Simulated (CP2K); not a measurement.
# NEXAFS of dimethylsilane from linear-response TDDFT

Wanted: line positions and strengths at the Si L₂,₃ edge of dimethylsilane.

Program: CP2K 2026.2. Level of theory: linear-response TDDFT with core-valence separation, all-electron GAPW. Results are calculated unless marked as measured.

## 1. The starting structure

Bond lengths: C1–Si2 1.850 Å, Si2–C3 1.850 Å, C1–H4 1.094 Å, C1–H5 1.094 Å, C1–H6 1.094 Å, Si2–H7 1.485 Å, Si2–H8 1.485 Å, C3–H9 1.094 Å, C3–H10 1.094 Å, C3–H11 1.094 Å. Angles: C1–Si2–C3 111.8°, C1–Si2–H7 109.4°, C1–Si2–H8 109.4°, C3–Si2–H7 109.4°, C3–Si2–H8 109.4°, H7–Si2–H8 107.5°, Si2–C1–H4 111.0°, Si2–C1–H5 111.1°, Si2–C1–H6 111.1°, H4–C1–H5 107.8°, H4–C1–H6 107.8°, H5–C1–H6 107.8°, Si2–C3–H9 111.0°, Si2–C3–H10 111.1°.

## 2. Relaxing the start structure

The start structure is a rough guess, built from the bonding pattern.

File run.inp:

```
&GLOBAL
  PROJECT mol
  RUN_TYPE GEO_OPT
  PRINT_LEVEL LOW
  PREFERRED_DIAG_LIBRARY SCALAPACK
&END GLOBAL
&MOTION
  &GEO_OPT
    OPTIMIZER BFGS
    MAX_ITER 60
    MAX_FORCE 6.0E-4
    MAX_DR 6.0E-3
    RMS_DR 3.0E-3
  &END GEO_OPT
&END MOTION
&FORCE_EVAL
  &DFT
    BASIS_SET_FILE_NAME BASIS_MOLOPT_UZH
    POTENTIAL_FILE_NAME POTENTIAL_UZH
    CHARGE 0
    &MGRID
      CUTOFF 320
      REL_CUTOFF 40
    &END MGRID
    &SCF
      EPS_SCF 1.0E-6
      MAX_SCF 60
    &END SCF
    &XC
      &XC_FUNCTIONAL PBE
      &END XC_FUNCTIONAL
    &END XC
  &END DFT
  &SUBSYS
    &CELL
      ABC 12 12 12
      PERIODIC XYZ
    &END CELL
    &TOPOLOGY
      &CENTER_COORDINATES
      &END CENTER_COORDINATES
    &END TOPOLOGY
    &COORD
      C     1.445000    0.601800   -0.052700
      Si    0.113400   -0.626500    0.324600
      C    -1.547200   -0.036700   -0.240100
      H     2.420500    0.240300    0.286300
      H     1.252000    1.557800    0.443600
      H     1.514000    0.790900   -1.128300
      H     0.075300   -0.877300    1.787600
      H     0.430100   -1.915700   -0.340700
      H    -2.324300   -0.772200   -0.010800
      H    -1.820400    0.902200    0.251200
      H    -1.558300    0.135300   -1.320700
    &END COORD
    &KIND C
      BASIS_SET TZV2P-MOLOPT-PBE-GTH-q4
      POTENTIAL GTH-PBE-q4
    &END KIND
    &KIND Si
      BASIS_SET TZV2P-MOLOPT-PBE-GTH-q4
      POTENTIAL GTH-PBE-q4
    &END KIND
    &KIND H
      BASIS_SET TZV2P-MOLOPT-PBE-GTH-q1
      POTENTIAL GTH-PBE-q1
    &END KIND
  &END SUBSYS
&END FORCE_EVAL
```

Command:

```sh
OMP_NUM_THREADS=2 cp2k.psmp -i run.inp -o run.out
```

Numbers of over 12 decimals in the logs are rounded to 6 here.

The log of the run:

```text
 [... set-up and first SCF ...]
    12 DIIS/Diag.  0.12E-05    1.2     0.00000088       -20.0658970730 -1.60E-11
  *** SCF run converged in    12 steps ***
  Electronic density on regular grids:        -20.0000000001       -0.0000000001
  Core density on regular grids:               19.9999999980       -0.0000000020
  Total charge density on r-space grids:       -0.0000000021
  Total charge density g-space grids:          -0.0000000021
  Overlap energy of the core charge distribution:               1.74116e-06
[...]
Total charge density on r-space grids:       -0.0000000020
  Total charge density g-space grids:          -0.0000000020
  Overlap energy of the core charge distribution:               1.52068e-06
  Self energy of the core charge distribution:                -48.172256
  Core Hamiltonian energy:                                     14.531097
  Hartree energy:                                              21.129721
  Exchange-correlation energy:                                 -7.555101
  Total energy:                                               -20.066536
 ENERGY| Total FORCE_EVAL ( QS ) energy [hartree]            -20.066536
```

Run time: 78 s. Hardware: 2 threads of Arm Neoverse V1, shared host; peak memory 0.99 GiB; 2.2 min of CPU time.

The optimisation converged. Bond lengths (Å): C1–Si2 1.876, Si2–C3 1.877, C–H 1.099, Si–H 1.496.

## 3. Si L₂,₃ edge, PBEh(45%), aug-pc-1

One atom of each bonding pattern is excited: Si2 (bonded to 2 C and 2 H).

File run.inp:

```
&GLOBAL
  PROJECT mol
  RUN_TYPE ENERGY
  PRINT_LEVEL LOW
  PREFERRED_DIAG_LIBRARY SCALAPACK
&END GLOBAL
&FORCE_EVAL
  &DFT
    BASIS_SET_FILE_NAME EMSL_BASIS_SETS
    POTENTIAL_FILE_NAME POTENTIAL
    AUTO_BASIS RI_XAS MEDIUM
    CHARGE 0
    &MGRID
      CUTOFF 300
      REL_CUTOFF 50
      NGRIDS 5
    &END MGRID
    &QS
      METHOD GAPW
    &END QS
    &POISSON
      PERIODIC NONE
      PSOLVER WAVELET
    &END POISSON
    &SCF
      SCF_GUESS ATOMIC
      EPS_SCF 1.0E-07
      MAX_SCF 60
    &END SCF
    &RELATIVISTIC
      METHOD ZORA
      ZORA_TYPE MP
      TRANSFORMATION ATOM
    &END RELATIVISTIC
    &XC
      &XC_FUNCTIONAL
        &HYB_GGA_XC_PBEH
          _BETA 0.45
        &END HYB_GGA_XC_PBEH
      &END XC_FUNCTIONAL
      &HF
        FRACTION 0.45
        &MEMORY
          MAX_MEMORY 3600
        &END MEMORY
      &END HF
    &END XC
    &XAS_TDP
      &DONOR_STATES
        DEFINE_EXCITED BY_INDEX
        ATOM_LIST 2
        STATE_TYPES 2p
        N_SEARCH 7
        LOCALIZE
      &END DONOR_STATES
      TAMM_DANCOFF T
      N_EXCITED 16
      EXCITATIONS RCS_SINGLET
      EXCITATIONS RCS_TRIPLET
      SOC
      GRID Si 150 200
      &KERNEL
        RI_REGION 3
        &XC_FUNCTIONAL
          &HYB_GGA_XC_PBEH
            _BETA 0.45
          &END HYB_GGA_XC_PBEH
        &END XC_FUNCTIONAL
        &EXACT_EXCHANGE
          FRACTION 0.45
        &END EXACT_EXCHANGE
      &END KERNEL
    &END XAS_TDP
    &LOCALIZE
    &END LOCALIZE
  &END DFT
  &SUBSYS
    &CELL
      ABC 13 13 13
      PERIODIC NONE
    &END CELL
    &TOPOLOGY
      &CENTER_COORDINATES
      &END CENTER_COORDINATES
    &END TOPOLOGY
    &COORD
      C     1.462417    0.609872   -0.054427
      Si    0.115348   -0.638337    0.330823
      C    -1.567059   -0.036800   -0.243738
      H     2.445509    0.254071    0.283785
      H     1.263454    1.569515    0.444016
      H     1.527064    0.799431   -1.135371
      H     0.078501   -0.894030    1.804618
      H     0.435419   -1.939652   -0.334344
      H    -2.353125   -0.769996   -0.016625
      H    -1.835216    0.908072    0.250378
      H    -1.572312    0.137854   -1.329116
    &END COORD
    &KIND C
      BASIS_SET aug-pc-1
      POTENTIAL ALL
    &END KIND
    &KIND Si
      BASIS_SET aug-pc-1
      POTENTIAL ALL
    &END KIND
    &KIND H
      BASIS_SET aug-pc-1
      POTENTIAL ALL
    &END KIND
  &END SUBSYS
&END FORCE_EVAL
```

The log of the run:

```text
[banner, memory and clock lines left out]
 [... set-up lines ...]
 [... banner ...]
 TOTAL NUMBERS AND MAXIMUM NUMBERS
  Total number of            - Atomic kinds:                                   3
                             - Atoms:                                         11
                             - Shell sets:                                    64
                             - Shells:                                        69
                             - Primitive Cartesian functions:                109
                             - Cartesian basis functions:                    151
                             - Spherical basis functions:                    145
  Maximum angular momentum of the orbital basis functions:                     2
 SCF PARAMETERS         Density guess:                                    ATOMIC
                        max_scf:                                              60
                        max_scf_history:                                       0
                        max_diis:                                              4
                        eps_scf:                                        1.00E-07
                        eps_scf_history:                                0.00E+00
                        eps_diis:                                       1.00E-01
                        eps_eigval:                                     1.00E-05
                        level_shift [a.u.]:                             0.000000
                        Mixing method:                           DIRECT_P_MIXING
                        No outer SCF
 Extrapolation method: initial_guess
 Number of electrons:                                                         34
 Number of occupied orbitals:                                                 17
 Number of molecular orbitals:                                                17
 Number of orbital functions:                                                145
 Number of independent orbital functions:                                    145
 SCF WAVEFUNCTION OPTIMIZATION
  Step     Update method      Time    Convergence         Total energy    Change
     1 P_Mix/Diag. 0.40E+00    8.8     0.39262327      -371.6588576837 -3.72E+02
     2 P_Mix/Diag. 0.40E+00    2.6     0.23017189      -371.3792153404  2.80E-01
     3 P_Mix/Diag. 0.40E+00    2.6     0.13643155      -371.2801194871  9.91E-02
     4 P_Mix/Diag. 0.40E+00    2.6     0.08463493      -371.2482418143  3.19E-02
     5 DIIS/Diag.  0.46E-02    2.6     0.05929115      -371.2393829994  8.86E-03
     6 DIIS/Diag.  0.15E-02    2.6     0.00374143      -371.2412428621 -1.86E-03
     7 DIIS/Diag.  0.32E-02    2.6     0.00768513      -371.2412248311  1.80E-05
     8 DIIS/Diag.  0.41E-03    2.6     0.00017034      -371.2412481455 -2.33E-05
     9 DIIS/Diag.  0.83E-04    2.6     0.00008682      -371.2412483065 -1.61E-07
    10 DIIS/Diag.  0.70E-05    2.6     0.00000865      -371.2412483207 -1.42E-08
    11 DIIS/Diag.  0.21E-05    2.5     0.00000204      -371.2412483209 -1.46E-10
    12 DIIS/Diag.  0.45E-06    2.6     0.00000054      -371.2412483209 -8.01E-12
    13 DIIS/Diag.  0.19E-06    2.6     0.00000009      -371.2412483209 -1.14E-12
  *** SCF run converged in    13 steps ***
  Electronic density on regular grids:        -24.0978832507        9.9021167493
  Core density on regular grids:               34.0000000000       -0.0000000000
  Hard and soft densities (Lebedev):         -175.9731128051     -166.0709965182
  Total Rho_soft + Rho1_hard - Rho1_soft      -33.9999995376
  Total charge density (r-space):               0.0000004624
  Total Rho_soft + Rho0_soft (g-space):         0.0000001297
  Overlap energy of the core charge distribution:               4.2094e-06
  Self energy of the core charge distribution:               -195.169692
  Core Hamiltonian energy:                                   -173.520327
  Hartree energy:                                              59.734130
  Exchange-correlation energy:                                 -6.353905
  Hartree-Fock Exchange energy:                               -15.103197
  GAPW| Exc from hard and soft atomic rho1:                   -13.130742
  GAPW| local Eh = 1 center integrals:                        -27.697519
  Total energy:                                              -371.241248
  !===========================================================================!
  !                              XAS TDP                                      !
  !    Starting TDDFPT driven X-rays absorption spectroscopy calculations     !
  !===========================================================================!
  # Create and initialize the XAS_TDP environment
 LOCALIZE| The spread relative to a set of orbitals is computed
 LOCALIZE| Orbitals to be localized: Those with index between          1 and        7
 LOCALIZE| Spread defined by the Berry phase operator
 LOCALIZE| Optimal unitary transformation generated by Jacobi algorithm
  XAS_TDP| Reference calculation: Restricted Closed-Shell Kohn-Sham
  XAS_TDP| Tamm-Dancoff Approximation (TDA): On
  XAS_TDP| Transition Dipole Representation: VELOCITY
  XAS_TDP| EPS_PGF_XAS: 1.0E-05 (= EPS_PGF_ORB)
  XAS_TDP| EPS_FILTER: 1.0E-10
  XAS_TDP| Radial Grid(s) Info: Kind,  na,  nr
                                  Si, 150, 200
  XAS_TDP| RI Region's Radius:  3.00 Ang
  XAS_TDP| XC Kernel Functional(s) used for the kernel:
 [... set-up lines ...]
  XAS_TDP| Exact Exchange Kernel: Yes
  EXACT_EXCHANGE| Scale: 0.450
  EXACT_EXCHANGE| Potential : Coulomb
  EXACT_EXCHANGE| EPS_SCREENING: 1.0E-08
  XAS_TDP| Overlap matrix occupation:  1.00
  # Localizing core orbitals for better identification
    Spread Functional     sum_in -w_i ln(|z_in|^2)    sum_in w_i(1-|z_in|^2)
                          sum_in w_i(1-|z_in|^2)/n
    Initial Spread (Berry) :                 1.9421677554        1.9337402181
                                             0.2762486026
    Localization by iterative Jacobi rotation
    Localization  for spin   1 converged in   1671 iterations
    Spread Functional     sum_in -w_i ln(|z_in|^2)    sum_in w_i(1-|z_in|^2)
                          sum_in w_i(1-|z_in|^2)/n
    Total Spread (Berry) :                   1.3871637120        1.3831672316
                                             0.1975953188
  # Diagonalize localized MOs wrt the KS matrix in the subspace of each excited
    atom for better donor state identification.
  # Assign the relevant subset of the    7  lowest energy MOs to excited atoms
                    Associated    Associated        Distance to   MO spread (Ang^2)
  Spin  MO index    atom index     atom kind    MO center (Ang)   -w_i ln(|z_ij|^2)
     1         1             2            Si          6.205E-07           4.682E-03
     1         4             2            Si          3.798E-05           1.074E-01
     1         5             2            Si          1.415E-05           1.016E-01
     1         6             2            Si          8.807E-06           1.017E-01
     1         7             2            Si          6.540E-05           1.017E-01
  # Integrating the xc kernel on the atomic grids ...
      Excited atom, natoms in RI_REGION:
                 2                   11
  # Computing the RI 3-center Coulomb integrals ...
  # Computing the RI 3-center Exchange integrals for batch    1(/   1) of 1 atoms of kind: Si
  # Start of calculations for donor state of type 2p for atom   2 of kind Si
    The following localized MO(s) have been associated with the donor state(s)
    based on the overlap with the components of a minimal STO basis:
                                             Spin   MO index     overlap(sum)
                                                1          5          1.47640
                                                1          6          1.46932
                                                1          7          1.23569
    The next best overlap for spin 1 is 0.00009 for MO with index    1
    Mulliken population analysis retricted to the associated MO(s) yields:
                                                  Spin  MO index     charge
                                                     1         5      1.000
                                                     1         6      1.000
                                                     1         7      1.000
    Calculations done:
    First singlet XAS excitation energy (eV):                101.550484
    First triplet XAS excitation energy (eV):                101.324140
    First SOC XAS excitation energy (eV):                    101.172633
  !===========================================================================!
  !     End of TDDFPT driven X-rays absorption spectroscopy calculations      !
  !===========================================================================!
 ENERGY| Total FORCE_EVAL ( QS ) energy [hartree]           -371.241248
```

The job ended after 48 s (2 threads; peak memory 1.5 GiB).

145 basis functions. The leading line of an atom is its first one with 35 % of the strongest within 2.5 eV of its lowest line over the strength cut. The first lines with a strength over 0.0003, states within 0.01 eV together:

```
                       atom  energy (eV)  states  strength, one atom
Si2 (bonded to 2 C and 2 H)       101.31       1              0.0026
                                  101.35       1              0.0004
                                  101.38       1              0.0012
                                  101.47       2              0.0026
                                  101.55       1              0.0049
                                  101.83       3              0.0010
                                  101.87       1              0.0006
```

Broadened with Gaussians of full width 0.5 eV, alike atoms added (oscillator strength per eV; rows of zeros left out):

| E (eV) | sum |
| --- | --- |
| 101.00 | 0.003 |
| 101.25 | 0.014 |
| 101.50 | 0.023 |
| 101.75 | 0.030 |
| 102.00 | 0.045 |
| 102.25 | 0.036 |
| 102.50 | 0.031 |
| 102.75 | 0.029 |
| 103.00 | 0.026 |
| 103.25 | 0.018 |
| 103.50 | 0.017 |
| 103.75 | 0.028 |
| 104.00 | 0.032 |
| 104.25 | 0.026 |
| 104.50 | 0.027 |
| 104.75 | 0.018 |
| 105.00 | 0.009 |

## 4. GW2X correction, Si L₂,₃ edge

Changed: GW2X switched on. The orbitals of the earlier run with this functional and basis are copied in, so most of the SCF is skipped.

run.inp, as its differences from that of step 3:

```diff
@@ -25,3 +25,3 @@
     &SCF
-      SCF_GUESS ATOMIC
+      SCF_GUESS RESTART
       EPS_SCF 1.0E-07
@@ -72,2 +72,4 @@
       &END KERNEL
+      &GW2X
+      &END GW2X
     &END XAS_TDP
```

The log of the run:

```text
 [... SCF ...]
 Total energy:                                              -371.241248
 [...]
  # Start of calculations for donor state of type 2p for atom   2 of kind Si
    The following localized MO(s) have been associated with the donor state(s)
    based on the overlap with the components of a minimal STO basis:
                                             Spin   MO index     overlap(sum)
                                                1          5          1.47640
                                                1          6          1.46932
                                                1          7          1.23569
    The next best overlap for spin 1 is 0.00009 for MO with index    1
    Mulliken population analysis retricted to the associated MO(s) yields:
                                                  Spin  MO index     charge
                                                     1         5      1.000
                                                     1         6      1.000
                                                     1         7      1.000
    - GW2X correction for donor MO with spin  1 and MO index    5:
                             iteration                convergence (eV)
                                     1                        6.711152
                                     2                        0.313215
                                     3                        0.011593
                                     4                        0.000008
      Final GW2X shift for this donor MO (eV):   3.536594
    - GW2X correction for donor MO with spin  1 and MO index    6:
                             iteration                convergence (eV)
[...]
Final GW2X shift for this donor MO (eV):   3.541445
    - GW2X correction for donor MO with spin  1 and MO index    7:
                             iteration                convergence (eV)
[...]
3                        0.046958
                                     4                        0.004310
      Final GW2X shift for this donor MO (eV):   3.537361
    Calculations done:
    First singlet XAS excitation energy (eV):                105.087847
    First triplet XAS excitation energy (eV):                104.864874
    First SOC XAS excitation energy (eV):                    104.712697
    Ionization potentials for XPS (GW2X + SOC):              107.590112
                                                             107.004928
                                                             106.992715
  !===========================================================================!
  !     End of TDDFPT driven X-rays absorption spectroscopy calculations      !
  !===========================================================================!
 ENERGY| Total FORCE_EVAL ( QS ) energy [hartree]           -370.216064
```

Run time: 19 s. Hardware: 2 threads; peak memory 1.5 GiB; 31 s of CPU time.

The closing ENERGY line (-370.216 Ha) differs from the SCF total energy (-371.241 Ha); it is printed after the GW2X step and isn't used here.

The lowest line over the strength cut lies at 104.85 eV, against 101.31 eV (PBEh(45%), aug-pc-1).

Core ionisation energies at this level: Si2 106.99/107.00/107.59 eV; the 2p½ level lies 0.59 eV above the 2p3/2 pair.

(Part 1 of 2 ends here.)

[Banner, clock and machine lines of the logs are left out without a mark of their own.]

[Logs are printed without paths, hosts, clocks, repeated set-up lines and the standing remarks that a program may print on its own settings, such as how far it seeks lower states.]

[Hosts, paths, dates, database ids (printed as entryN), source tags and the programs' standing remarks are cut or masked in the printed files.]
